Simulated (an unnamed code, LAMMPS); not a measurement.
# Amorphous carbon (150 atoms): a short ab initio trajectory, part 2 of 2

Wanted: a short trajectory of amorphous carbon (150 atoms) with its pair distributions.

unnamed code; Kohn-Sham DFT, PBEsol, PAW (set soft_2), plane waves.

The cell: 150 C. The quench rate of 100 K/ps far exceeds what a furnace or splat quench reaches. The network of bonds at the start is that of the classical potential that made the cell. Only the Γ point is sampled, in a cell whose shortest periodic width is 12 Å.

So far. Step 3 (Dynamics started at 300 K): Over the second half of 82 fs the temperature averages 543 K with swings of 27 K r.m.s. The conserved energy stays within 0.36 meV/atom, peak to peak. The atoms reach a mean square displacement of 0.11 Å² at the end; the farthest move is 0.93 Å. The mean temperature of 543 K lies well off the 300 K of the input, so the thermostat hasn't yet brought the run to equilibrium.

## Step 5: Single point at the last frame

The last frame is solved once more, with the analyses that the dynamics left out.

input.yaml

```yaml
crystal:
  lattice:
    - [11.9846, 0.0, 0.0]
    - [0.0, 11.9846, 0.0]
    - [0.0, 0.0, 11.9846]
  atoms:
    - { symbol: C, position: [0.74849, 0.26422, 0.62676] }
    - { symbol: C, position: [0.23927, 0.31403, 0.06808] }
    - { symbol: C, position: [0.92068, 0.4579, 0.07662] }
    - { symbol: C, position: [0.76917, 0.80208, 0.28094] }
    - { symbol: C, position: [0.33922, 0.85327, 0.02466] }
    - { symbol: C, position: [0.4642, 0.33354, 0.60078] }
    - { symbol: C, position: [0.05381, 0.47866, 0.93364] }
    - { symbol: C, position: [0.26881, 0.84442, 0.57367] }
    - { symbol: C, position: [0.90228, 0.80888, 0.1283] }
    - { symbol: C, position: [0.67754, 0.68686, 0.68497] }
    - { symbol: C, position: [0.31512, 0.47906, 0.9857] }
    - { symbol: C, position: [0.23492, 0.1494, 0.74241] }
    - { symbol: C, position: [0.28959, 0.12758, 0.54289] }
    - { symbol: C, position: [0.16895, 0.70489, 0.41772] }
    - { symbol: C, position: [0.64979, 0.49266, 0.03055] }
    - { symbol: C, position: [0.85554, 0.7796, 0.93085] }
    - { symbol: C, position: [0.26381, 0.6873, 0.93746] }
    - { symbol: C, position: [0.75272, 0.71138, 0.48035] }
    - { symbol: C, position: [0.34056, 0.27731, 0.88255] }
    - { symbol: C, position: [0.14987, 0.14853, 0.20044] }
    - { symbol: C, position: [0.64465, 0.19951, 0.03264] }
    - { symbol: C, position: [0.2334, 0.88566, 0.04193] }
    - { symbol: C, position: [0.70257, 0.68943, 0.80703] }
    - { symbol: C, position: [0.14825, 0.79427, 0.32368] }
    - { symbol: C, position: [0.30693, 0.23972, 0.12564] }
    - { symbol: C, position: [0.01343, 0.99112, 0.15477] }
    - { symbol: C, position: [0.95338, 0.54489, 0.75864] }
    - { symbol: C, position: [0.63145, 0.49327, 0.36856] }
    - { symbol: C, position: [0.87913, 0.55126, 0.65279] }
    - { symbol: C, position: [0.53385, 0.52114, 0.01871] }
    - { symbol: C, position: [0.4248, 0.86912, 0.10967] }
    - { symbol: C, position: [0.29118, 0.36032, 0.96294] }
    [... 112 atom lines left out ...]
    - { symbol: C, position: [0.54667, 0.58573, 0.3284] }
    - { symbol: C, position: [0.62351, 0.59721, 0.61967] }
    - { symbol: C, position: [0.96543, 0.02943, 0.6098] }
    - { symbol: C, position: [0.43222, 0.13284, 0.01492] }
    - { symbol: C, position: [0.11528, 0.89894, 0.67072] }
    - { symbol: C, position: [0.26253, 0.19422, 0.22878] }
kpoints:
  mp_grid: { grid: [1, 1, 1] }
hamiltonian:
  xc: pbesol
scf:
  occupations: { method: gaussian, width: 0.025 }
output:
  forces: true
  stress: true
  populations: true
  dos:
    method: { smearing: { sigma: 0.08 } }
    de: 0.1
    projected: { site_lists: { C: [C] } }
  eigenvalues: true
  write_density: true
  write_potential: true
  volumetric_format: npy
```

Started as:

```sh
$ dft run input.yaml --threads 4 --pin off --max-ram 8192MiB --backend cpu --events-out ev --progress --plain --runs-dir out
```

Numbers of over 12 decimals in the logs are rounded to 6 here.

What it wrote:

```text
[...]
Crystal: 150 atoms, lattice volume = 1721.356 Å³
Basis set: ecut = 420 eV, 33641 PW (Γ), exchange–correlation on 162×162×162 points (8 copies of the dense FFT grid, shifted against one another)
Bands: 450, of which v1, the nominal top of the filled ones, is band 300 counted from 1 (299 counted from 0)
Symmetry: 1 space group operations
[...]
k-points: 1
[...]
SCF iter   1: F=—  HF=-36874.190561 eV  |F-HF|=—  |Δ(HF+E_count)|=         —  Δρ=1.26e-2  dr2=5.50e0  ethr=1.77e-3  ⟨swp⟩=6.0  Hψ=1989  notcnv=0  defer=102
[...]
SCF iter  15: F=-36873.339275 eV  HF=-36873.339275 eV  |F-HF|=3.84e-8  |Δ(HF+E_count)|=   1.26e-8  Δρ=1.29e-6  dr2=4.83e-8  ethr=1.67e-11  ⟨swp⟩=29.0  Hψ=4398  notcnv=0
SCF 1 converged in 15 iterations: F = -36873.339275 eV  dr2 = 4.83e-8
[...]
WARN: The input density's exchange-correlation potential varies sharply where the density is thin. Do not read a vacuum level from v_tot or v_xc, or from such a field of the output density. On a cell that repeats whose density bears no net charge and no dipole along the vacuum's axis use v_es (v_loc + v_h of the components); [...]
SCF converged after 15 iterations
Free energy (F): -36873.339275 eV
[...]
Internal energy: -36873.317754 eV  (E = F + TS)
E sigma→0 (E₀):  -36873.328514 eV
Entropy (-TS):   -0.021521 eV (-0.143 meV/atom)
Fermi energy:    4.148268 eV
[...]
--- Forces (eV/Å), atoms counted from 1 ---
  atom   1  C     -0.32365775    -0.54904939    -1.22856906
  atom   2  C     -0.15284895     0.08754729    -2.70627819
  atom   3  C     -1.65266610    -1.30675862     0.68297282
  atom   4  C     -2.00289192     1.23642505     1.13483927
  atom   5  C      1.11134156    -0.48835216     0.23841945
  atom   6  C     -3.48270576    -1.71913364     3.16189560
  atom   7  C     -1.19120280    -0.99029041     0.10744252
  atom   8  C      1.04234203     0.76776633    -0.74813026
  atom   9  C     -0.65324740    -0.78975833    -0.00551556
  atom  10  C      1.17806729    -0.08159148    -0.10610693
  atom  11  C      1.03412481    -0.26956594    -1.05937490
  atom  12  C      0.77488283     0.60217215     0.60932815
  atom  13  C     -1.27895219    -1.04114873     2.13833826
  atom  14  C     -0.54827545     0.72317884    -0.69918241
[...]
atom 149  C     -0.07655626    -0.84785130     0.90572001
  atom 150  C     -0.11327272    -0.28293816    -1.25504746
  max |Σ_I F_I| component: 8.94e-5 eV/Å
--- Stress (GPa, compression-positive) ---
       -7.600472       2.646173      -1.359377
        2.646173     -13.514767      -0.923236
       -1.359376      -0.923236     -13.938850
  P = ⅓ Tr σ = -11.6847 GPa (-116.847 kbar)
--- Band table (eV) ---
[...]
--- Löwdin populations: 150 sites ---
  site symbol       q [e]
     0      C      3.9642
     1      C      3.9854
     2      C      3.9641
[...]
149      C      3.9020
  spilling = 0.009379 (of n_electrons = 600.000000)
```

Elapsed: 48 s, on 4 threads of Arm Neoverse V2, shared host; peak memory 2.3 GiB; 3 min of CPU time.

The program notes that the exchange-correlation potential is rough where the density is thin.

Read from the output:

```yaml
free_energy: -36873.3393 eV
free_energy_per_atom: -245.8223 eV/atom
scf_cycles: 15
pressure: -11.68 GPa
r_m_s_force_component: 1.249 eV/Å
longest_force: 5.465 eV/Å
fermi_energy: 4.148 eV
levels_partly_filled_by_over_2_per_cent: 3
spilling_of_the_projection: 0.009379
```

Neighbours are counted within 1.85 Å (C-C), the cutoffs taken from the dynamics.

Length of the force by element and coordination:

```csv
element,coordination,atoms,mean length of the force (eV/Å),spread,least,most
C,all,150,1.95,0.942,0.517,5.47
C,2,15,2.83,1.51,0.763,5.47
C,3,132,1.84,0.793,0.517,4.64
C,4,3,2.22,0.842,1.15,3.20
```

The mean of these charges, 0.038 e, is only the charge that the projection spills.

Löwdin charges by element and coordination (they lack the spilled electrons, 0.038 e an atom on average):

```csv
element,coordination,atoms,mean charge (e),spread,least,most
C,all,150,0.0375,0.0223,-0.028,0.098
C,2,15,0.0449,0.0237,0.0116,0.0961
C,3,132,0.0361,0.0216,-0.028,0.098
C,4,3,0.0625,0.024,0.0297,0.0867
```

Density of states as counts of states in windows of 1 eV (from the Fermi level), total and the larger projections:

```csv
from (eV),to (eV),total,C p,C s
-18,-17,19.3,5.1,13.9
-17,-16,23.9,7.6,15.9
-16,-15,30.1,10.4,19.3
-15,-14,24.8,10.3,14.3
-14,-13,26.1,13.1,12.8
-13,-12,21.9,12.5,9.2
-12,-11,24.3,15.6,8.4
-11,-10,26.5,19.1,7.1
-10,-9,28.4,22.5,5.6
-9,-8,34.9,30.0,4.5
-8,-7,47.4,43.1,3.8
-7,-6,47.3,44.2,2.7
-6,-5,49.0,46.2,2.4
-5,-4,40.6,38.8,1.5
-4,-3,36.3,34.9,1.2
-3,-2,38.0,36.5,1.3
-2,-1,33.8,32.5,1.2
-1,0,23.5,22.3,1.0
0,1,31.4,29.6,1.4
1,2,22.5,20.9,1.1
2,3,26.4,23.8,1.7
3,4,30.0,26.0,2.5
4,5,29.7,22.9,2.8
```

The curve was stored every 0.10 eV, coarse against its broadening of 0.08 eV, so these counts are rough.

Between -20 and -18 eV lie 22 more states.

The levels nearest the highest filled one (over half full), pooled over k-points and spins:

```csv
level less the highest filled one (eV),occupation
-0.356,2
-0.318,2
-0.246,2
-0.148,2
-0.0034,1.84
0,1.78
0.037,0.381
0.105,0
0.142,0
0.155,0
0.213,0
0.277,0
```

Electrostatic potential energy in the ac plane at fractional y = 0.142, with atoms of C within 0.2 Å of it. With pseudopotentials it is smooth inside the atoms' cores, unlike the true potential.

Ten even steps from '0' (-54 eV) to '9' (9 eV), each cell a mean:
```
0268999999999744788634799999999984
6423799999998446899877899999999998
8300467999997325788646899999999999
9754201699999764246425778999999999
9998302578999971017776215899999999
9999875104899986468998446999999999
9999996204899962268999754799999999
9999999778999850058999610489999999
9889999988999986578999855799999999
6458999986689985137999877899999999
6443588850047566347888887877899999
9851377762253015888888998412799999
9987788788886237999989998513799999
9999999999997436899878898878999999
9999999999986002666778898899999999
9999999999877545400489999999999999
9999999998878998622589999999999999
9999878887899999877899999987789999
9997103766899999744799999873258999
9987203788899999755788899986578778
7888878999999877888987899999998776
4799999999999767899998899999999852
6899999999999633689987789999999975
2489999999998400488866789999999985
```
Columns run along a (12.0 Å; values clipped at the 3rd and 97th percentile), rows up along c (12.0 Å). Atoms in or near the plane, at fractional coordinates: C at (0.23, 0.74), C at (0.29, 0.54), C at (0.15, 0.20), C at (0.41, 0.39), C at (0.48, 0.81), C at (0.52, 0.33), C at (0.16, 0.83), C at (0.46, 0.69), C at (0.40, 0.51), C at (0.08, 0.89), C at (0.43, 0.01).

Valence density in the ac plane at fractional y = 0.142, with atoms of C within 0.2 Å of it. It is the smooth field of the valence electrons, not physical close to the nuclei.

Ten even steps from '0' (0.0 e/Å³) to '9' (2.3 e/Å³), each cell a mean:
```
6752100000001476311366310000000014
5785310000002564111343100000000002
2579852100012565322454210000000000
1258986310001357755566531000000000
0012578642100136764346764100000000
0000136875200025742112564200000000
0000013675200136741001365310000000
0000001342100146741001366410000000
1111000111100125752001356310000000
3454210123321125653111233210000001
3698521257765456654221123332100001
1367543467678775322221112576310000
0122222332224773101121001465200000
0000000100013774211222111232100000
0000000000124777544432111110000000
0000000001234556777631001100000000
0000000012222112466410000000000000
0001222223210000244210001123221000
0013676433210001244311011246542110
1113675322100012344322111124433321
3212221100001233211122210001112455
4210000000001354210012110000001356
5310000000001477310123310000000135
7520000000001577421257520000000025
```
Columns run along a (12.0 Å), rows up along c (12.0 Å). Atoms in or near the plane, at fractional coordinates: C at (0.23, 0.74), C at (0.29, 0.54), C at (0.15, 0.20), C at (0.41, 0.39), C at (0.48, 0.81), C at (0.52, 0.33), C at (0.16, 0.83), C at (0.46, 0.69), C at (0.40, 0.51), C at (0.08, 0.89), C at (0.43, 0.01).

Löwdin charges run from -0.03 to +0.10 e, about a mean that is the spilled charge alone. Within 0.4 eV of the Fermi level the largest share is C p (95 % of the projected weight).

The surroundings of C62, which has 2 bonded neighbours where the commonest count for C is 3, nearest first, numbered as they follow in the input and with coordinates relative to it.

```csv
atom,x,y,z,distance (Å),bonds,Löwdin charge (e),Fx,Fy,Fz (eV/Å)
C62,0.00,0.00,0.00,0.00,2,0.06,0.82,-0.47,-1.84
C136,-0.97,0.08,0.79,1.25,2,0.01,-1.66,0.74,2.32
C12,0.93,0.08,-1.03,1.39,3,0.03,0.77,0.60,0.61
C123,1.84,1.36,-0.85,2.43,3,0.03,-0.36,-0.90,-0.13
C144,-1.73,0.30,1.85,2.56,2,0.08,0.59,-0.52,-1.14
C139,1.12,-0.97,-2.15,2.61,3,0.04,0.66,2.58,0.11
C19,2.20,1.62,0.65,2.80,3,0.03,-0.60,-0.86,-0.73
C92,3.00,0.40,0.87,3.15,3,0.03,-0.84,1.00,0.99
C46,0.79,-2.38,-2.16,3.31,3,0.01,-1.39,-0.93,-1.38
C101,-1.81,-2.37,-1.55,3.36,3,0.05,-1.12,1.27,-0.82
C53,-1.39,-0.49,-3.03,3.37,2,0.07,3.25,3.54,-2.60
C32,1.61,2.61,1.61,3.46,3,0.06,0.16,-1.21,1.32
C149,-0.50,-2.92,-1.89,3.51,3,0.04,-0.08,-0.85,0.91
```

The column of bonds counts only the pairs C-C within 1.85 Å; other neighbours, such as metal atoms beside each other in a compound, aren't counted, and periodic images can show an atom twice.

## Step 6: Outcome

- mean temperature, second half: 542.9 K
- temperature swing, second half: 27.09 K
- slope of the conserved energy against time, by least squares: -1.247 meV/atom/ps
- free energy per atom: -245.8223 eV/atom
- pressure: -11.68 GPa
- r.m.s. force component: 1.249 eV/Å
- wall time of the 2 DFT runs: 24 min

In words: Over the second half of 82 fs the temperature averages 543 K with swings of 27 K r.m.s. The conserved energy stays within 0.36 meV/atom, peak to peak. The mean temperature of 543 K lies well off the 300 K of the input, so the thermostat hasn't yet brought the run to equilibrium. The count of bonds goes from 217 in the first frame to 219 in the last, by one set of cutoffs: 0 pairs passed out of them and 2 came within. The run spans 0.08 ps, too short for its means to be equilibrium values. With the cutoffs above, 88 % of C atoms have 3 bonded neighbours. Read as hybridisation, 2 % of the carbon is sp3 and 88 % sp2.

Counting bands leaves a spacing of only 0.037 eV (at Γ alone), which the smearing bridges: 3 levels are partly filled by over 2 %, so a gap, if any, is small at this level.

What to keep in mind: The starting topology of bonds comes from the classical model; in DFT 0 of its 217 bonded pairs passed out of the cutoffs and 2 came within them. The stress is far from hydrostatic: its diagonal is -7.6, -13.5, -13.9 GPa, compression counted positive. The pressure of -12 GPa is that of one thermal frame at a volume set beforehand, without the kinetic term.

[Logs are printed without paths, hosts, clocks, repeated set-up lines and the standing remarks that a program may print on its own settings, such as how far it seeks lower states.]

[Hosts, paths, dates, database ids (printed as entryN), source tags and the programs' standing remarks are cut or masked in the printed files.]
